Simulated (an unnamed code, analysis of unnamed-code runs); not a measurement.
# Migration in GeSe2O6 (P2_1/c): P_O exchanging with V_O, charge +1, part 2 of 5

Wanted: path and barrier of a jump of P in GeSe2O6 (P2_1/c) at charge +1. The case: P_O exchanging with V_O, in a cell of 36 host atoms with 1 site emptied and P put on another atom's site.

unnamed code; plane-wave PAW DFT, PBEsol; nudged elastic band between two relaxed defect structures at fixed charge in a uniform background.

So far: Starting point; Relaxation of the start point, charge +1.

## Step 3: Relaxation of the end point, charge +1

Level of this step: plane-wave PAW DFT, PBEsol; relaxation of all atoms of a defect supercell at fixed charge in a uniform background (unnamed code).

The end point is relaxed in the same cell and settings, so that the two energies compare.

qp1.end/input.yaml

```yaml
crystal:
  lattice:
    - [5.07717925, 6.78733022, -0.00408761]
    - [-5.07717925, 6.78733022, 0.00408761]
    - [-4.9500808, 0.0, 7.32442304]
  atoms:
    - { symbol: Ge, position: [0.0, 0.0, 0.0] }
    - { symbol: Ge, position: [0.5, 0.5, 0.0] }
[... 1 atom line left out ...]
    - { symbol: Ge, position: [0.75, 0.75, 0.5] }
[... 2 atom lines left out ...]
    - { symbol: Se, position: [0.00415273, 0.32057806, 0.6986224] }
[... 2 atom lines left out ...]
    - { symbol: Se, position: [0.57057806, 0.25415273, 0.8013776] }
[... 3 atom lines left out ...]
    - { symbol: O, position: [0.93515533, 0.22813619, 0.00948972] }
    - { symbol: O, position: [0.02186381, 0.31484467, 0.50948972] }
[... 4 atom lines left out ...]
    - { symbol: O, position: [0.97813619, 0.68515533, 0.49051028] }
[... 3 atom lines left out ...]
    - { symbol: P, position: [0.783827, 0.49951, 0.583443] }
[... 1 atom line left out ...]
    - { symbol: O, position: [0.88844331, 0.69408054, 0.74545249] }
[... 1 atom line left out ...]
    - { symbol: O, position: [0.55591946, 0.36155669, 0.24545249] }
    - { symbol: O, position: [0.25120127, 0.96935603, 0.0826288] }
[... 3 atom lines left out ...]
    - { symbol: O, position: [0.74879873, 0.03064397, 0.9173712] }
[... 1 atom line left out ...]
    - { symbol: O, position: [0.71935603, 0.00120127, 0.4173712] }
total_charge: 1
basis:
  ecutwfc: 420
  xc_grid: 2
hamiltonian:
  xc: pbesol
kpoints:
  mp_grid: { grid: [1, 1, 1] }
scf:
  occupations: { method: fixed }
  max_iter: 60
output:
  forces: true
relax:
  f_tol: 0.015
  max_steps: 70
  random_displacement: { amplitude: 0.03, seed: 6082 }
```

Started as:

```bash
$ dft run input.yaml --threads 4 --pin off --max-ram 7536MiB --backend cpu --events-out ev --progress --plain --runs-dir out
```

Numbers of over 12 decimals in the logs are rounded to 6 here.

What it wrote:

```text
[...]
Crystal: 35 atoms, lattice volume = 504.532 Å³
Basis set: ecut = 420 eV, 9837 PW (Γ), exchange–correlation on 120×120×120 points (8 copies of the dense FFT grid, shifted against one another)
Bands: 195, of which v1, the nominal top of the filled ones, is band 160 counted from 1 (159 counted from 0)
Symmetry: 1 space group operations
k-points: 1
[...]
SCF iter   1: F=—  HF=-73464.472260 eV  |F-HF|=—  |Δ(HF+E_count)|=         —  Δρ=1.58e-2  dr2=1.84e0  ethr=1.77e-3  ⟨swp⟩=5.0  Hψ=680  notcnv=0  defer=33
[...]
SCF iter  10: F=-73463.839726 eV  HF=-73463.839725 eV  |F-HF|=1.58e-6  |Δ(HF+E_count)|=   7.63e-6  Δρ=1.65e-5  dr2=1.60e-6  ethr=1.76e-9  ⟨swp⟩=4.0  Hψ=589  notcnv=0
SCF 1 converged in 10 iterations: F = -73463.839726 eV  dr2 = 1.60e-6
[...]
- { symbol: Se, position: [0.497163, 0.833493, 0.695450] }
    - { symbol: Se, position: [0.073409, 0.750000, 0.814905] }
    - { symbol: Se, position: [0.561193, 0.268925, 0.789084] }
    - { symbol: Se, position: [0.499065, 0.182751, 0.296918] }
    - { symbol: Se, position: [0.997807, 0.664747, 0.320892] }
    - { symbol: O, position: [0.432130, 0.731960, 0.005436] }
    - { symbol: O, position: [0.943752, 0.219194, 0.021182] }
    - { symbol: O, position: [0.016131, 0.347820, 0.472271] }
    - { symbol: O, position: [0.514631, 0.833238, 0.504792] }
    - { symbol: O, position: [0.070800, 0.768239, 1.006524] }
    - { symbol: O, position: [0.574784, 0.272286, 0.988100] }
    - { symbol: O, position: [0.484822, 0.187591, 0.487542] }
    - { symbol: O, position: [0.982740, 0.673049, 0.507654] }
[...]
- { symbol: P, position: [0.774699, 0.453058, 0.657147] }
[...]
- { symbol: O, position: [0.252831, 0.529950, 0.922387] }
    - { symbol: O, position: [0.759422, 0.055689, 0.878683] }
    - { symbol: O, position: [0.227901, 0.504148, 0.424013] }
    - { symbol: O, position: [0.724687, 0.004387, 0.414727] }
[key lines of the parts left out:]
SCF converged after 7 iterations
Free energy (F): -73470.713205 eV
Fermi energy:    5.593319 eV
```

The job ended after 63 s (4 threads of Arm Neoverse N1, shared host; peak memory 0.67 GiB).

Step by step:

| step | energy less that of the first step (eV) | largest force component (eV/Å) |
| --- | --- | --- |
| 1 | 0.0000 | 15.0345 |
| 2 | -4.5774 | 4.5863 |
| 3 | -5.8272 | 1.5160 |
| 4 | -6.3848 | 0.7279 |
| 5 | -6.6194 | 0.8043 |
| 6 | -6.7660 | 0.5920 |
| 7 | -6.8225 | 0.5189 |
| 8 | -6.8407 | 0.2538 |
| 9 | -6.8556 | 0.0984 |
| 10 | -6.8601 | 0.0794 |
| 11 | -6.8647 | 0.1018 |
| 12 | -6.8679 | 0.1272 |
| 13 | -6.8702 | 0.1258 |
| 14 | -6.8719 | 0.0822 |
| 15 | -6.8731 | 0.0342 |
| 16 | -6.8733 | 0.0178 |
| 17 | -6.8735 | 0.0129 |

The atoms that moved most (Å, from the sites as typed, ahead of the random displacement, the mean shift of all atoms taken out):

| atom | dx | dy | dz | length |
| --- | --- | --- | --- | --- |
| Se7 | 0.440 | -0.850 | -0.433 | 1.051 |
| P24 | -0.173 | -0.378 | 0.539 | 0.680 |
| O33 | 0.121 | 0.241 | -0.284 | 0.392 |
| O15 | -0.010 | 0.184 | -0.274 | 0.330 |
| Ge1 | -0.067 | -0.068 | 0.273 | 0.289 |
| O27 | -0.167 | -0.096 | 0.130 | 0.232 |
| Se12 | -0.010 | -0.087 | 0.142 | 0.167 |
| O21 | 0.057 | 0.120 | -0.069 | 0.150 |

Neighbours of P24 at the end:

| atom | distance (Å) |
| --- | --- |
| Se7 | 2.083 |
| Ge4 | 2.414 |
| O14 | 2.712 |
| O26 | 2.773 |
| O16 | 2.852 |
| Se10 | 2.977 |
| O15 | 3.138 |
| O20 | 3.178 |

Numbers from this step:

```yaml
free_energy: -73470.7132 eV
largest_move_from_the_ideal_geometry_of_this_structure_a_common_shift_of_the_far_atoms_taken_out: 1.080 Å
```

The relaxation gained 6.873 eV and ended with a largest force component of 0.013 eV/Å. The end lies 0.320 eV above the start.

[end of part 2 of 5]

[Logs are printed without paths, hosts, clocks, repeated set-up lines and the standing remarks that a program may print on its own settings, such as how far it seeks lower states.]

[Hosts, paths, dates, database ids (printed as entryN), source tags and the programs' standing remarks are cut or masked in the printed files.]
